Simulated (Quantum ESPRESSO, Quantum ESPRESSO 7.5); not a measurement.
**HfO2, fluorite type, strained in the (001) plane, stepped through biaxial strain in the plane**

Aim: how the results for HfO2, fluorite type, strained in the (001) plane change with biaxial strain in the plane.

Main program and level: Quantum ESPRESSO 7.5; plane-wave DFT, PBE, JTH PAW pseudopotentials.

**1. The structure**

It takes space group Fm-3m (No. 225, cubic). The conventional cell has a = 5.070 Å, b = 5.070 Å, c = 5.070 Å, α = 90.00°, β = 90.00°, γ = 90.00°. Nearest to Hf lie 8 O at 2.20 Å. O has 4 Hf at 2.20 Å nearest. Farther neighbours and most contacts between anions are not listed.

Set-up: The cubic cell is relaxed first; each member is held at its strain in the plane while the axis along [001] relaxes. pwcond (ikind = 0) gives the complex bands along [001] at three points across. Fixed occupations.

Members -2, -1, 0, 1 and 2 took the same steps and show in the table alone.

**2. Variable-cell relaxation of the reference**

The bulk crystal is relaxed in cell and atoms; the members are built on its lattice constants.

Contents of ref.vc.in:

```
&control
  prefix = 'ref.vc'
  outdir = './out'
  pseudo_dir = './pseudo'
  nstep = 40
  forc_conv_thr = 0.001
  calculation = 'vc-relax'
/
&system
  ibrav = 0
  nat = 6
  ntyp = 2
  ecutwfc = 56
  ecutrho = 448
  occupations = 'fixed'
/
&electrons
  conv_thr = 1e-10
  mixing_beta = 0.6
  electron_maxstep = 120
/
&ions
/
&cell
  press_conv_thr = 0.2
/
ATOMIC_SPECIES
  Hf  178.4900  Hf.GGA_PBE-JTH.UPF
  O   15.9990  O.GGA_PBE-JTH.UPF
CELL_PARAMETERS angstrom
  3.58503138061580 0.00000000000000 0.00000000000000
  0.00000000000000 3.58503138061580 0.00000000000000
  0.00000000000000 0.00000000000000 5.07000000000000
ATOMIC_POSITIONS crystal
  Hf  0.000000000000 0.000000000000 0.000000000000
  O   0.500000000000 0.000000000000 0.250000000000
  O   0.000000000000 0.500000000000 0.250000000000
  Hf  0.500000000000 0.500000000000 0.500000000000
  O   0.500000000000 0.000000000000 0.750000000000
  O   0.000000000000 0.500000000000 0.750000000000
K_POINTS automatic
  8 8 6 0 0 0
```

Run with:

```sh
$ OMP_NUM_THREADS=1 mpirun -n 4 pw.x -nk 4 -in ref.vc.in > ref.vc.out
```

Log:

```text
Program PWSCF v.7.5 starts
[citation notice left out]

     Parallel version (MPI & OpenMP), running on       4 processor cores
     Number of MPI processes:                 4
     Threads/MPI process:                     1

     MPI processes distributed on     1 nodes
[...]
Current dimensions of program PWSCF are:
     Max number of different atomic species (ntypx) = 10
     Max number of k-points (npk) =  40000
     Max angular momentum in pseudopotentials (lmaxx) =  4
     file Hf.GGA_PBE-JTH.UPF: wavefunction(s)  5S 5P 6P 5D 0D renormalized
     file O.GGA_PBE-JTH.UPF: wavefunction(s)  0S 2P 0P renormalized
     Found identity + ( -0.5000 -0.5000 -0.5000) symmetry
     This is a supercell, fractional translations are disabled
     Message from routine setup:
     using ibrav=0 with symmetry is DISCOURAGED, use correct ibrav instead

     K-points division:     npool     =       4
     Subspace diagonalization in iterative solution of the eigenvalue problem:
     a serial algorithm will be used

     G-vector sticks info
     --------------------
     sticks:   dense  smooth     PW     G-vecs:    dense   smooth      PW
     Sum        1633     821    241                70353    24777    4129

     Using Slab Decomposition

     bravais-lattice index     =            0
     lattice parameter (alat)  =       6.7747  a.u.
     unit-cell volume          =     439.7344 (a.u.)^3
     number of atoms/cell      =            6
     number of atomic types    =            2
     number of electrons       =        48.00
     number of Kohn-Sham states=           24
     kinetic-energy cutoff     =      56.0000  Ry
     charge density cutoff     =     448.0000  Ry
     scf convergence threshold =      1.0E-10
     mixing beta               =       0.6000
     number of iterations used =            8  plain     mixing
     energy convergence thresh.=      1.0E-04
     force convergence thresh. =      1.0E-03
     press convergence thresh. =      2.0E-01
     Exchange-correlation= SLA PW PBX PBC
                           (   1   4   3   4   0   0   0)
     nstep                     =           40

     celldm(1)=   6.774727  celldm(2)=   0.000000  celldm(3)=   0.000000
     celldm(4)=   0.000000  celldm(5)=   0.000000  celldm(6)=   0.000000

     crystal axes: (cart. coord. in units of alat)
               a(1) = (   1.000000   0.000000   0.000000 )
               a(2) = (   0.000000   1.000000   0.000000 )
               a(3) = (   0.000000   0.000000   1.414214 )

     reciprocal axes: (cart. coord. in units 2 pi/alat)
               b(1) = (  1.000000  0.000000  0.000000 )
               b(2) = (  0.000000  1.000000  0.000000 )
               b(3) = (  0.000000  0.000000  0.707107 )

     PseudoPot. # 1 for Hf read from file:
     ./pseudo/Hf.GGA_PBE-JTH.UPF
     Pseudo is Projector augmented-wave + core cor, Zval = 12.0
     Generated using ATOMPAW code
     Shape of augmentation charge: SINC**2
     Using radial grid of 1119 points,  6 beta functions with:
                l(1) =   0
                l(2) =   0
                l(3) =   1
                l(4) =   1
                l(5) =   2
                l(6) =   2
     Q(r) pseudized with 0 coefficients

     PseudoPot. # 2 for O  read from file:
     ./pseudo/O.GGA_PBE-JTH.UPF
     Pseudo is Projector augmented-wave + core cor, Zval =  6.0
     Generated using ATOMPAW code
     Shape of augmentation charge: SINC**2
     Using radial grid of  943 points,  4 beta functions with:
                l(1) =   0
                l(2) =   0
                l(3) =   1
                l(4) =   1
     Q(r) pseudized with 0 coefficients

     atomic species   valence    mass     pseudopotential
     Hf               12.00   178.49000     Hf( 1.00)
     O                 6.00    15.99900     O ( 1.00)

     16 Sym. Ops., with inversion, found

   Cartesian axes

     site n.     atom                  positions (alat units)
         1        Hf     tau(   1) = (   0.0000000   0.0000000   0.0000000  )
         2        O      tau(   2) = (   0.5000000   0.0000000   0.3535534  )
         3        O      tau(   3) = (   0.0000000   0.5000000   0.3535534  )
         4        Hf     tau(   4) = (   0.5000000   0.5000000   0.7071068  )
         5        O      tau(   5) = (   0.5000000   0.0000000   1.0606602  )
         6        O      tau(   6) = (   0.0000000   0.5000000   1.0606602  )

     number of k points=    60
                       cart. coord. in units 2pi/alat
        k(    1) = (   0.0000000   0.0000000   0.0000000), wk =   0.0052083
        k(    2) = (   0.0000000   0.0000000   0.1178511), wk =   0.0104167
        k(    3) = (   0.0000000   0.0000000   0.2357023), wk =   0.0104167
        k(    4) = (   0.0000000   0.0000000  -0.3535534), wk =   0.0052083
        k(    5) = (   0.0000000   0.1250000   0.0000000), wk =   0.0208333
        k(    6) = (   0.0000000   0.1250000   0.1178511), wk =   0.0416667
        k(    7) = (   0.0000000   0.1250000   0.2357023), wk =   0.0416667
        k(    8) = (   0.0000000   0.1250000  -0.3535534), wk =   0.0208333
        k(    9) = (   0.0000000   0.2500000   0.0000000), wk =   0.0208333
        k(   10) = (   0.0000000   0.2500000   0.1178511), wk =   0.0416667
[...]
k(   60) = (  -0.5000000  -0.5000000  -0.3535534), wk =   0.0052083

     Dense  grid:    70353 G-vectors     FFT dimensions: (  45,  45,  72)

     Smooth grid:    24777 G-vectors     FFT dimensions: (  36,  36,  45)

     Estimated max dynamical RAM per process >     123.67 MB

     Estimated total dynamical RAM >     443.14 MB

     Initial potential from superposition of free atoms

     starting charge      47.9961, renormalised to      48.0000
     Starting wfcs are   68 randomized atomic wfcs
     Checking if some PAW data can be deallocated...

     total cpu time spent up to now is        3.4 secs

     per-process dynamical memory:    70.1 Mb

     Self-consistent Calculation

     iteration #  1     ecut=    56.00 Ry     beta= 0.60
     Davidson diagonalization with overlap
     ethr =  1.00E-02,  avg # of iterations =  1.0

     total cpu time spent up to now is        5.3 secs

     total energy              =   -1559.09921502 Ry
     estimated scf accuracy    <       2.16823619 Ry

     iteration #  2     ecut=    56.00 Ry     beta= 0.60
[...]
total energy              =   -1559.79138412 Ry
     estimated scf accuracy    <       1.45510067 Ry

     iteration #  3     ecut=    56.00 Ry     beta= 0.60
[...]
Exchange-correlation= SLA PW PBX PBC
                           (   1   4   3   4   0   0   0)

     celldm(1)=   6.774727  celldm(2)=   0.000000  celldm(3)=   0.000000
     celldm(4)=   0.000000  celldm(5)=   0.000000  celldm(6)=   0.000000

     crystal axes: (cart. coord. in units of alat)
               a(1) = (   0.999363   0.000000   0.000000 )
               a(2) = (   0.000000   0.999363   0.000000 )
               a(3) = (   0.000000   0.000000   1.413313 )

     reciprocal axes: (cart. coord. in units 2 pi/alat)
               b(1) = (  1.000638  0.000000  0.000000 )
               b(2) = (  0.000000  1.000638  0.000000 )
               b(3) = (  0.000000  0.000000  0.707557 )

     PseudoPot. # 1 for Hf read from file:
     ./pseudo/Hf.GGA_PBE-JTH.UPF
     Pseudo is Projector augmented-wave + core cor, Zval = 12.0
     Generated using ATOMPAW code
     Shape of augmentation charge: SINC**2
     Using radial grid of 1119 points,  6 beta functions with:
                l(1) =   0
                l(2) =   0
                l(3) =   1
                l(4) =   1
                l(5) =   2
                l(6) =   2
     Q(r) pseudized with 0 coefficients

     PseudoPot. # 2 for O  read from file:
     ./pseudo/O.GGA_PBE-JTH.UPF
     Pseudo is Projector augmented-wave + core cor, Zval =  6.0
     Generated using ATOMPAW code
     Shape of augmentation charge: SINC**2
     Using radial grid of  943 points,  4 beta functions with:
                l(1) =   0
                l(2) =   0
                l(3) =   1
                l(4) =   1
     Q(r) pseudized with 0 coefficients

     atomic species   valence    mass     pseudopotential
     Hf               12.00   178.49000     Hf( 1.00)
     O                 6.00    15.99900     O ( 1.00)

     16 Sym. Ops., with inversion, found

   Cartesian axes

     site n.     atom                  positions (alat units)
         1        Hf     tau(   1) = (   0.0000000   0.0000000   0.0000000  )
         2        O      tau(   2) = (   0.4996814   0.0000000   0.3533284  )
         3        O      tau(   3) = (   0.0000000   0.4996814   0.3533284  )
         4        Hf     tau(   4) = (   0.4996814   0.4996814   0.7066566  )
         5        O      tau(   5) = (   0.4996814   0.0000000   1.0599847  )
         6        O      tau(   6) = (   0.0000000   0.4996814   1.0599847  )

     number of k points=    60
                       cart. coord. in units 2pi/alat
        k(    1) = (   0.0000000   0.0000000   0.0000000), wk =   0.0052083
        k(    2) = (   0.0000000   0.0000000   0.1179262), wk =   0.0104167
        k(    3) = (   0.0000000   0.0000000   0.2358524), wk =   0.0104167
        k(    4) = (   0.0000000   0.0000000  -0.3537786), wk =   0.0052083
        k(    5) = (   0.0000000   0.1250797   0.0000000), wk =   0.0208333
        k(    6) = (   0.0000000   0.1250797   0.1179262), wk =   0.0416667
        k(    7) = (   0.0000000   0.1250797   0.2358524), wk =   0.0416667
        k(    8) = (   0.0000000   0.1250797  -0.3537786), wk =   0.0208333
        k(    9) = (   0.0000000   0.2501594   0.0000000), wk =   0.0208333
        k(   10) = (   0.0000000   0.2501594   0.1179262), wk =   0.0416667
[...]
k(   60) = (  -0.5003188  -0.5003188  -0.3537786), wk =   0.0052083

     Dense  grid:    70209 G-vectors     FFT dimensions: (  45,  45,  72)

     Smooth grid:    24777 G-vectors     FFT dimensions: (  36,  36,  45)

     Estimated max dynamical RAM per process >     124.52 MB

     Estimated total dynamical RAM >     446.68 MB

     Initial potential from superposition of free atoms

     starting charge      47.9961, renormalised to      48.0000
     Starting wfcs are   68 randomized atomic wfcs
     Checking if some PAW data can be deallocated...

     total cpu time spent up to now is      107.2 secs

     per-process dynamical memory:    70.8 Mb

     Self-consistent Calculation

     iteration #  1     ecut=    56.00 Ry     beta= 0.60
     Davidson diagonalization with overlap
     ethr =  1.00E-06,  avg # of iterations =  6.8

     total cpu time spent up to now is      112.0 secs

     total energy              =   -1559.13934959 Ry
     estimated scf accuracy    <       2.12537256 Ry

[...]
iteration # 18     ecut=    56.00 Ry     beta= 0.60
[...]
End of self-consistent calculation

          k = 0.0000 0.0000 0.0000 (  3059 PWs)   bands (ev):

   -48.4314 -48.4129 -17.3616 -17.0221 -17.0221 -16.8980 -16.8980 -16.8980
    -5.9997  -4.2655  -3.8397  -2.9710   6.2521   7.3775   7.3775   7.3775
     9.2630   9.2630  11.1983  11.1983  12.1245  12.1245  12.1245  12.7344

          k = 0.0000 0.0000 0.1179 (  3099 PWs)   bands (ev):

   -48.4302 -48.4141 -17.3334 -17.0138 -17.0138 -16.9322 -16.9064 -16.9064
    -5.8720  -4.1936  -4.0102  -3.0778   6.5585   7.4532   7.4532   7.6685
     9.0160   9.0160  11.4137  11.4137  11.4761  12.1390  12.1390  12.2089

          k = 0.0000 0.0000 0.2359 (  3083 PWs)   bands (ev):

   -48.4268 -48.4175 -17.2543 -17.0231 -16.9913 -16.9913 -16.9292 -16.9292
    -5.5149  -4.4497  -3.9890  -3.3506   7.4102   7.6800   7.6800   8.4818
     8.5258   8.5258  10.1085  11.0112  11.7906  11.7906  12.1451  12.1451

          k = 0.0000 0.0000-0.3538 (  3046 PWs)   bands (ev):

   -48.4222 -48.4222 -17.1416 -17.1416 -16.9603 -16.9603 -16.9603 -16.9603
    -5.0020  -5.0020  -3.6863  -3.6863   8.0485   8.0485   8.0485   8.0485
     8.6558   8.6558   9.6649   9.6649  12.0528  12.0528  12.0528  12.0528

          k = 0.0000 0.1251 0.0000 (  3102 PWs)   bands (ev):

   -48.4301 -48.4129 -17.3371 -17.0546 -17.0157 -16.9419 -16.9078 -16.9010
    -5.8580  -4.2360  -3.8683  -3.0891   6.4279   7.4575   7.4909   7.6732
     9.0709   9.2876  11.0055  11.2621  11.7045  11.8183  12.1420  12.6673

          k = 0.0000 0.1251 0.1179 (  3095 PWs)   bands (ev):

   -48.4289 -48.4140 -17.3151 -17.0424 -17.0080 -16.9820 -16.9087 -16.9064
    -5.7412  -4.1818  -4.0142  -3.1811   6.7204   7.5567   7.5697   7.8988
     8.9065   9.0308  11.2400  11.3915  11.4876  11.7810  11.8544  12.1728

[...]
highest occupied level (ev):    12.7344

!    total energy              =   -1560.04824185 Ry
     total all-electron energy =     -1560.048242 Ry
     estimated scf accuracy    <          2.8E-13 Ry

     The total energy is the sum of the following terms:
     one-electron contribution =     -45.33839423 Ry
     hartree contribution      =      52.86926913 Ry
     xc contribution           =     -81.77551782 Ry
     ewald contribution        =    -271.49339182 Ry
     one-center paw contrib.   =   -1214.31020711 Ry

     convergence has been achieved in  18 iterations

     Forces acting on atoms (cartesian axes, Ry/au):

     atom    1 type  1   force =     0.00000000    0.00000000    0.00000000
     atom    2 type  2   force =     0.00000000    0.00000000    0.00000034
     atom    3 type  2   force =     0.00000000    0.00000000    0.00000034
     atom    4 type  1   force =     0.00000000    0.00000000    0.00000000
     atom    5 type  2   force =     0.00000000    0.00000000   -0.00000034
     atom    6 type  2   force =     0.00000000    0.00000000   -0.00000034

     Total force =     0.000001     Total SCF correction =     0.000000

     Computing stress (Cartesian axis) and pressure

          total   stress  (Ry/bohr**3)                   (kbar)     P=       -0.00
  -0.00000001   0.00000000   0.00000000           -0.00        0.00        0.00
   0.00000000  -0.00000001   0.00000000            0.00       -0.00        0.00
   0.00000000   0.00000000  -0.00000002            0.00        0.00       -0.00

[...]
=------------------------------------------------------------------------------=
   JOB DONE.
=------------------------------------------------------------------------------=
```

Wall time 2.6 min (4 MPI ranks of Arm Neoverse V1, shared host); peak memory 0.64 GiB.

Little changed from the start: no atom moved by 0.005 Å and no cell edge by 0.1 %.

 The last row is no step: it is a fresh SCF in the final cell with a new plane-wave basis, +1 meV from the row before.

Read from the output:

```
free energy                    : -21225.5376 eV
valence top, on the run's zero : 12.73 eV
```

[end of part 1 of 5]

[Logs are printed without paths, hosts, clocks, repeated set-up lines and the standing remarks that a program may print on its own settings, such as how far it seeks lower states.]

[Hosts, paths, dates, database ids (printed as entryN), source tags and the programs' standing remarks are cut or masked in the printed files.]

[Maps of the electrostatic potential energy from the unnamed code leave out the sawtooth potential of an applied field or a dipole correction, so their vacuum need not be flat; planar profiles and work functions include it.]
